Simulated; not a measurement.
Some values are withheld and marked by numbers in brackets.

```xyz
5
Lattice="4.358 0.000 0.000 -2.179 3.775 0.000 0.000 0.000 7.501" Properties=species:S:1:pos:R:3 pbc="T T T" subject="BaMg2AsP (built on the sites of a database entry of BaMg2P2): from the cell to its phonons" method="DFT LDA, scalar-relativistic, plane waves, PAW" program="unnamed code" settings_of_one_run="cutoff 420 eV, 6×6×4 k-mesh, 3×3×2 q-mesh, fixed occupations" cost="3 runs, 5.2 min in all on 8 threads of Intel Xeon 6975P-C (Granite Rapids), shared host (the runs of this entry)" notes="The structure was built from a prototype and need not be the compound’s stable phase. The program’s warnings: phonon interpolation lacks quadrupole term. The program warns that the interpolation holds no quadrupole term, so branches close to Γ can be off in this crystal. Spin-orbit coupling is left out, which can matter for the heavy elements here. The starting cell was built on a prototype and not taken from a measurement, so the phase need not exist. With the field response the log warns that the k mesh is coarse for the force constants too, so the frequencies may not be converged. These are harmonic frequencies at zero temperature: anharmonic shifts, linewidths and thermal expansion are left out." space_group_within_0p01_a="P3m1" volume_per_atom="24.7 Å³" gap_on_the_k_mesh="0.997 eV" highest_optical_mode_at_the_zone_centre_no_lo_to_term="[1]" top_of_the_zone_centre_spectrum_with_the_field="339 cm⁻¹" lowest_optical_zone_centre_mode="96.5 cm⁻¹" mean_high_frequency_dielectric_constant="9.16" mean_static_dielectric_constant="16.3" largest_born_charge_third_of_the_trace="-3.18 e" lowest_mode_on_the_q_mesh_acoustic_modes_at_gamma_apart="57.9 cm⁻¹" highest_frequency_on_the_path_or_at_a_solved_wavevector="340 cm⁻¹" zero_point_energy_per_atom="34.6 meV" heat_capacity_at_300_k="23.1 J/(mol atoms K)" vibrational_entropy_at_300_k="31.7 J/(mol atoms K)" debye_temperature_second_moment="377 K" imaginary_modes_on_the_3x3x2_q_mesh="none"
Ba    0.000    0.000    0.033
Mg    2.179    1.258    2.793
Mg    0.000    2.516    4.653
As    2.179    1.258    5.473
P     0.000    2.516    2.050
```

Fill in the bracketed values.

[1] highest optical mode at the zone centre (no LO-TO term) (BaMg2AsP (built on the sites of a database entry of BaMg2P2)): 297 cm⁻¹. Without the field, the optical modes at Γ span 97 to 297 cm⁻¹.

[Logs are printed without paths, hosts, clocks, repeated set-up lines and the standing remarks that a program may print on its own settings, such as how far it seeks lower states.]

[Hosts, paths, dates, database ids (printed as entryN), source tags and the programs' standing remarks are cut or masked in the printed files.]
